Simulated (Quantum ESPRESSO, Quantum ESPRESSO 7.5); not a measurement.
# 2H-MoSSe, 1 layer, stepped through biaxial strain

Wanted: a table for 2H-MoSSe, 1 layer against biaxial strain, and what can be fitted to it.

Main program and level: Quantum ESPRESSO 7.5; plane-wave DFT, PBE, GBRV ultrasoft pseudopotentials.

### 1. The starting structure

The cell holds 3 atoms: 1 Se, 1 Mo and 1 S. Cell: a = 3.250 Å, b = 3.250 Å, c = 18.393 Å, α = 90.0°, β = 90.0°, γ = 120.0°. It derives from MoSSe. Vacuum lies along c.

Set-up: Cell and atoms are first relaxed; each strained cell is then held and the atoms relax in it. A periodic run with 15 Å of vacuum in the starting cell and a dipole correction gives the vacuum levels, and bands follow along a path. The bands are repeated with spin-orbit coupling and fully relativistic files.

Members -2, -1, 0, 1 and 2 took the same steps and show in the table alone.

This sheet is a model structure: its symmetry is held, and its stability is not tested here.

### 2. Relaxing cell and ions of the reference

What the set-up leaves free in this member is relaxed.

Contents of ref.relax.in:

```
&control
  prefix = 'ref.relax'
  outdir = './out'
  pseudo_dir = './pseudo'
  nstep = 80
  forc_conv_thr = 0.0004
  calculation = 'vc-relax'
  etot_conv_thr = 1e-06
/
&system
  ibrav = 0
  nat = 3
  ntyp = 3
  ecutwfc = 50
  ecutrho = 250
  occupations = 'smearing'
  smearing = 'fd'
  degauss = 0.004
/
&electrons
  conv_thr = 1e-09
  mixing_beta = 0.4
  electron_maxstep = 120
  mixing_mode = 'plain'
/
&ions
/
&cell
  cell_dofree = '2Dxy'
  press_conv_thr = 0.3
/
ATOMIC_SPECIES
  Se  78.9710  se_pbe_v1.uspp.F.UPF
  Mo  95.9500  mo_pbe_v1.uspp.F.UPF
  S   32.0600  s_pbe_v1.4.uspp.F.UPF
CELL_PARAMETERS angstrom
  3.25000000000000 0.00000000000000 0.00000000000000
  -1.62500000000000 2.81458256229943 0.00000000000000
  0.00000000000000 0.00000000000000 18.39307137824131
ATOMIC_POSITIONS crystal
  Se  0.333333333300 0.666666666700 0.407762240779
  Mo  0.000000000000 0.000000000000 0.506083256828
  S   0.333333333300 0.666666666700 0.592237759221
K_POINTS automatic
  12 12 1 0 0 0
```

The run is started by

```
$ OMP_NUM_THREADS=1 mpirun -n 4 pw.x -nk 4 -in ref.relax.in > ref.relax.out
```

The log of the run:

```text
Program PWSCF v.7.5 starts
[citation notice left out]

     Parallel version (MPI & OpenMP), running on       4 processor cores
     Number of MPI processes:                 4
     Threads/MPI process:                     1

     MPI processes distributed on     1 nodes
[...]
Current dimensions of program PWSCF are:
     Max number of different atomic species (ntypx) = 10
     Max number of k-points (npk) =  40000
     Max angular momentum in pseudopotentials (lmaxx) =  4
     Message from routine setup:
     using ibrav=0 with symmetry is DISCOURAGED, use correct ibrav instead

     K-points division:     npool     =       4
     Subspace diagonalization in iterative solution of the eigenvalue problem:
     a serial algorithm will be used

     G-vector sticks info
     --------------------
     sticks:   dense  smooth     PW     G-vecs:    dense   smooth      PW
     Sum         649     511    163                75955    54175    8971

     Using Slab Decomposition

     bravais-lattice index     =            0
     lattice parameter (alat)  =       6.1416  a.u.
     unit-cell volume          =    1135.3982 (a.u.)^3
     number of atoms/cell      =            3
     number of atomic types    =            3
     number of electrons       =        26.00
     number of Kohn-Sham states=           17
     kinetic-energy cutoff     =      50.0000  Ry
     charge density cutoff     =     250.0000  Ry
     scf convergence threshold =      1.0E-09
     mixing beta               =       0.4000
     number of iterations used =            8  plain     mixing
     energy convergence thresh.=      1.0E-06
     force convergence thresh. =      4.0E-04
     press convergence thresh. =      3.0E-01
     Exchange-correlation=  SLA  PW   PBX  PBC
                           (   1   4   3   4   0   0   0)
     nstep                     =           80

     celldm(1)=   6.141610  celldm(2)=   0.000000  celldm(3)=   0.000000
     celldm(4)=   0.000000  celldm(5)=   0.000000  celldm(6)=   0.000000

     crystal axes: (cart. coord. in units of alat)
               a(1) = (   1.000000   0.000000   0.000000 )
               a(2) = (  -0.500000   0.866025   0.000000 )
               a(3) = (   0.000000   0.000000   5.659407 )

     reciprocal axes: (cart. coord. in units 2 pi/alat)
               b(1) = (  1.000000  0.577350 -0.000000 )
               b(2) = (  0.000000  1.154701  0.000000 )
               b(3) = (  0.000000 -0.000000  0.176697 )

     PseudoPot. # 1 for Se read from file:
     ./pseudo/se_pbe_v1.uspp.F.UPF
     Pseudo is Ultrasoft + core correction, Zval =  6.0
     Generated by new atomic code, or converted to UPF format
     Using radial grid of  877 points,  6 beta functions with:
                l(1) =   0
                l(2) =   0
                l(3) =   1
                l(4) =   1
                l(5) =   2
                l(6) =   2
     Q(r) pseudized with  8 coefficients,  rinner =    1.300   1.300   1.300
                                                       1.300   1.300

     PseudoPot. # 2 for Mo read from file:
     ./pseudo/mo_pbe_v1.uspp.F.UPF
     Pseudo is Ultrasoft + core correction, Zval = 14.0
     Generated by new atomic code, or converted to UPF format
     Using radial grid of  889 points,  6 beta functions with:
                l(1) =   0
                l(2) =   0
                l(3) =   1
                l(4) =   1
                l(5) =   2
                l(6) =   2
     Q(r) pseudized with  6 coefficients,  rinner =    1.000   1.000   1.000
                                                       1.000   1.000

     PseudoPot. # 3 for S  read from file:
     ./pseudo/s_pbe_v1.4.uspp.F.UPF
     Pseudo is Ultrasoft + core correction, Zval =  6.0
     Generated by new atomic code, or converted to UPF format
     Using radial grid of  907 points,  6 beta functions with:
                l(1) =   0
                l(2) =   0
                l(3) =   1
                l(4) =   1
                l(5) =   2
                l(6) =   2
     Q(r) pseudized with  8 coefficients,  rinner =    1.300   1.300   1.300
                                                       1.300   1.300

     atomic species   valence    mass     pseudopotential
     Se                6.00    78.97100     Se( 1.00)
     Mo               14.00    95.95000     Mo( 1.00)
     S                 6.00    32.06000     S ( 1.00)

      6 Sym. Ops. (no inversion) found

   Cartesian axes

     site n.     atom                  positions (alat units)
         1        Se     tau(   1) = (  -0.0000000   0.5773503   2.3076923  )
         2        Mo     tau(   2) = (   0.0000000   0.0000000   2.8641309  )
         3        S      tau(   3) = (  -0.0000000   0.5773503   3.3517143  )

     number of k points=    19  Fermi-Dirac smearing, width (Ry)=  0.0040
                       cart. coord. in units 2pi/alat
        k(    1) = (   0.0000000   0.0000000   0.0000000), wk =   0.0138889
        k(    2) = (   0.0000000   0.0962250   0.0000000), wk =   0.0833333
        k(    3) = (   0.0000000   0.1924501   0.0000000), wk =   0.0833333
        k(    4) = (   0.0000000   0.2886751   0.0000000), wk =   0.0833333
        k(    5) = (   0.0000000   0.3849002   0.0000000), wk =   0.0833333
        k(    6) = (   0.0000000   0.4811252   0.0000000), wk =   0.0833333
        k(    7) = (   0.0000000  -0.5773503   0.0000000), wk =   0.0416667
        k(    8) = (   0.0833333   0.1443376   0.0000000), wk =   0.0833333
        k(    9) = (   0.0833333   0.2405626   0.0000000), wk =   0.1666667
        k(   10) = (   0.0833333   0.3367877   0.0000000), wk =   0.1666667
[...]
k(   19) = (   0.3333333   0.5773503   0.0000000), wk =   0.0277778

     Dense  grid:    75955 G-vectors     FFT dimensions: (  32,  32, 180)

     Smooth grid:    54175 G-vectors     FFT dimensions: (  27,  27, 160)

     Estimated max dynamical RAM per process >     131.13 MB

     Estimated total dynamical RAM >     468.91 MB

     Initial potential from superposition of free atoms

     starting charge      25.9988, renormalised to      26.0000

     negative rho (up, down):  2.249E-03 0.000E+00
     Starting wfcs are   21 randomized atomic wfcs

     total cpu time spent up to now is        1.4 secs

     per-process dynamical memory:    69.1 Mb

     Self-consistent Calculation

     iteration #  1     ecut=    50.00 Ry     beta= 0.40
     Davidson diagonalization with overlap
     ethr =  1.00E-02,  avg # of iterations =  2.0

     Threshold (ethr) on eigenvalues was too large:
[...]
atom    3 type  3   force =    -0.00000000   -0.00000000   -0.02919525

     Total force =     0.047206     Total SCF correction =     0.000027

     Computing stress (Cartesian axis) and pressure

     negative rho (up, down):  2.290E-03 0.000E+00
          total   stress  (Ry/bohr**3)                   (kbar)     P=      -13.91
  -0.00004928  -0.00000000   0.00000000           -7.25       -0.00        0.00
   0.00000000  -0.00004928   0.00000000            0.00       -7.25        0.00
  -0.00000000  -0.00000000  -0.00018507           -0.00       -0.00      -27.22

     Energy error            =      4.4E-03 Ry
     Gradient error          =      3.6E-02 Ry/Bohr
     Cell gradient error     =      7.2E+00 kbar

     number of scf cycles    =   2
     number of bfgs steps    =   1

     enthalpy           old  =    -207.2042559539 Ry
     enthalpy           new  =    -207.2086986079 Ry

     CASE: enthalpy          _new < enthalpy          _old

     new trust radius        =       0.0611414828 bohr
     new conv_thr            =       0.0000000009 Ry

     new unit-cell volume =   1125.75371 a.u.^3 (   166.81949 Ang^3 )
     density =      2.06031 g/cm^3

CELL_PARAMETERS (angstrom)
   3.236167174   0.000000000   0.000000000
  -1.618083587   2.802602983   0.000000000
   0.000000000   0.000000000  18.393071378

ATOMIC_POSITIONS (crystal)
Se               0.3333333333        0.6666666667        0.4111204632
Mo               0.0000000000        0.0000000000        0.5052579585
S                0.3333333333        0.6666666667        0.5897048352

[...]
NEW-OLD atomic charge density approx. for the potential
     New effective cutoffs (rho, wfc):  251.83   50.40

     negative rho (up, down):  2.277E-03 0.000E+00

     total cpu time spent up to now is       28.7 secs

     per-process dynamical memory:    73.3 Mb

     Self-consistent Calculation

     iteration #  1     ecut=    50.00 Ry     beta= 0.40
     Davidson diagonalization with overlap
     ethr =  1.00E-06,  avg # of iterations =  8.4

     negative rho (up, down):  2.271E-03 0.000E+00

     total cpu time spent up to now is       30.6 secs

     total energy              =    -207.21129083 Ry
     estimated scf accuracy    <       0.00053032 Ry

[...]
iteration #  9     ecut=    50.00 Ry     beta= 0.40
[...]
negative rho (up, down):  2.258E-03 0.000E+00

[...]
End of self-consistent calculation

[...]
the Fermi energy is     0.6177 ev

!    total energy              =    -207.21148973 Ry
     estimated scf accuracy    <          1.5E-10 Ry
     smearing contrib. (-TS)   =      -0.00000000 Ry
     internal energy E=F+TS    =    -207.21148973 Ry

     The total energy is F=E-TS. E is the sum of the following terms:
     one-electron contribution =    -933.38418564 Ry
     hartree contribution      =     467.94724294 Ry
     xc contribution           =     -57.51523610 Ry
     ewald contribution        =     315.74068907 Ry

     convergence has been achieved in   9 iterations

     negative rho (up, down):  2.258E-03 0.000E+00

     Forces acting on atoms (cartesian axes, Ry/au):

     atom    1 type  1   force =     0.00000000   -0.00000000    0.01396271
     atom    2 type  2   force =     0.00000000    0.00000000    0.00039558
     atom    3 type  3   force =     0.00000000    0.00000000   -0.01435829

     Total force =     0.020032     Total SCF correction =     0.000006

     Computing stress (Cartesian axis) and pressure

     negative rho (up, down):  2.258E-03 0.000E+00
          total   stress  (Ry/bohr**3)                   (kbar)     P=       -4.19
  -0.00000338   0.00000000   0.00000000           -0.50        0.00        0.00
  -0.00000000  -0.00000338  -0.00000000           -0.00       -0.50       -0.00
   0.00000000   0.00000000  -0.00007860            0.00        0.00      -11.56

     Energy error            =      2.8E-03 Ry
     Gradient error          =      1.4E-02 Ry/Bohr
     Cell gradient error     =      5.0E-01 kbar

     number of scf cycles    =   3
     number of bfgs steps    =   2

     enthalpy           old  =    -207.2086986079 Ry
     enthalpy           new  =    -207.2114897308 Ry

     CASE: enthalpy          _new < enthalpy          _old

     new trust radius        =       0.0405658793 bohr
     new conv_thr            =       0.0000000004 Ry

     new unit-cell volume =   1124.07282 a.u.^3 (   166.57041 Ang^3 )
     density =      2.06339 g/cm^3

CELL_PARAMETERS (angstrom)
   3.233750277   0.000000000   0.000000000
  -1.616875138   2.800509889   0.000000000
   0.000000000   0.000000000  18.393071378

ATOMIC_POSITIONS (crystal)
Se               0.3333333333        0.6666666667        0.4122875624
Mo               0.0000000000        0.0000000000        0.5051702317
S                0.3333333333        0.6666666667        0.5886254628

[...]
NEW-OLD atomic charge density approx. for the potential
     New effective cutoffs (rho, wfc):  252.20   50.48

     negative rho (up, down):  2.264E-03 0.000E+00

     total cpu time spent up to now is       40.3 secs

     per-process dynamical memory:    73.3 Mb

[...]
!    total energy              =    -207.21203265 Ry
[...]
Total force =     0.002473     Total SCF correction =     0.000041
[...]
number of bfgs steps    =   3
[...]
new trust radius        =       0.0043210561 bohr
[...]
!    total energy              =    -207.21207231 Ry
[...]
Total force =     0.000916     Total SCF correction =     0.000015
[...]
number of bfgs steps    =   4
[...]
new trust radius        =       0.0047531618 bohr
[...]
!    total energy              =    -207.21210698 Ry
[...]
Total force =     0.000792     Total SCF correction =     0.000006
[...]
number of bfgs steps    =   5
[...]
new trust radius        =       0.0071297426 bohr
[...]
!    total energy              =    -207.21214689 Ry
[...]
Total force =     0.000943     Total SCF correction =     0.000008
[...]
number of bfgs steps    =   6
[...]
new trust radius        =       0.0106946139 bohr
[...]
!    total energy              =    -207.21218059 Ry
[...]
Total force =     0.000741     Total SCF correction =     0.000007
[...]
number of bfgs steps    =   7
[...]
new trust radius        =       0.0058826030 bohr
[...]
!    total energy              =    -207.21218571 Ry
[...]
Total force =     0.000264     Total SCF correction =     0.000006
[...]
number of bfgs steps    =   8
[...]
new trust radius        =       0.0001621939 bohr
[...]
!    total energy              =    -207.21218575 Ry
[...]
Total force =     0.000099     Total SCF correction =     0.000015
[...]
Self-consistent Calculation

     iteration #  1     ecut=    50.00 Ry     beta= 0.40
     Davidson diagonalization with overlap
     ethr =  1.00E-06,  avg # of iterations = 13.4

     negative rho (up, down):  2.371E-03 0.000E+00

     total cpu time spent up to now is      116.6 secs

     total energy              =    -207.14713956 Ry
     estimated scf accuracy    <       0.19368484 Ry

[...]
iteration # 12     ecut=    50.00 Ry     beta= 0.40
[...]
negative rho (up, down):  2.353E-03 0.000E+00

[...]
total energy              =    -207.21218551 Ry
[key lines of the parts left out:]
the Fermi energy is     0.5525 ev
convergence has been achieved in   6 iterations
```

Wall time 2.2 min (4 MPI ranks of Arm Neoverse V2, shared host); peak memory 0.66 GiB.

The steps of the relaxation:

| step | energy less that of the first step (eV) | largest force (eV/Å) | volume (Å³) |
| --- | --- | --- | --- |
| 1 | 0.0000 | 1.4291 | 168.25 |
| 2 | -0.0604 | 0.9356 | 167.51 |
| 3 | -0.0984 | 0.3692 | 166.82 |
| 4 | -0.1058 | 0.0514 | 166.57 |
| 5 | -0.1063 | 0.0192 | 166.79 |
| 6 | -0.1068 | 0.0165 | 167.02 |
| 7 | -0.1074 | 0.0183 | 167.38 |
| 8 | -0.1078 | 0.0146 | 167.91 |
| 9 | -0.1079 | 0.0055 | 168.20 |
| 10 | -0.1079 | 0.0021 | 168.21 |
| 11 | -0.1079 | 0.0020 | 168.21 |

| cell as run | before | after | change |
| --- | --- | --- | --- |
| a (Å) | 3.250 | 3.250 | -0.0 % |
| b (Å) | 3.250 | 3.250 | -0.0 % |

The atoms that moved most (Å, along periodic axes as changes of fractional coordinates times the final cell, across vacuum about the mean position):

| atom | dx | dy | dz | length |
| --- | --- | --- | --- | --- |
| Se1 | 0.000 | 0.000 | 0.088 | 0.088 |
| S3 | 0.000 | 0.000 | -0.073 | 0.073 |
| Mo2 | 0.000 | 0.000 | -0.016 | 0.016 |

Final coordinates:

```
Se Mo S
1.0
     3.24958    0.00000    0.00000
    -1.62479    2.81422    0.00000
     0.00000    0.00000   18.39307
Se Mo S
1 1 1
Direct
  0.33333 0.66667 0.41257
  0.00000 0.00000 0.50523
  0.33333 0.66667 0.58828
```

 The last row is no step: it is a fresh SCF in the final cell with a new plane-wave basis, +0 meV from the row before.

Numbers from this step:

```
free energy  : -2819.2654 eV
Fermi energy : 0.5525 eV
```

(Continued in part 2 of 8.)

[Logs are printed without paths, hosts, clocks, repeated set-up lines and the standing remarks that a program may print on its own settings, such as how far it seeks lower states.]

[Hosts, paths, dates, database ids (printed as entryN), source tags and the programs' standing remarks are cut or masked in the printed files.]

[Maps of the electrostatic potential energy from the unnamed code leave out the sawtooth potential of an applied field or a dipole correction, so their vacuum need not be flat; planar profiles and work functions include it.]
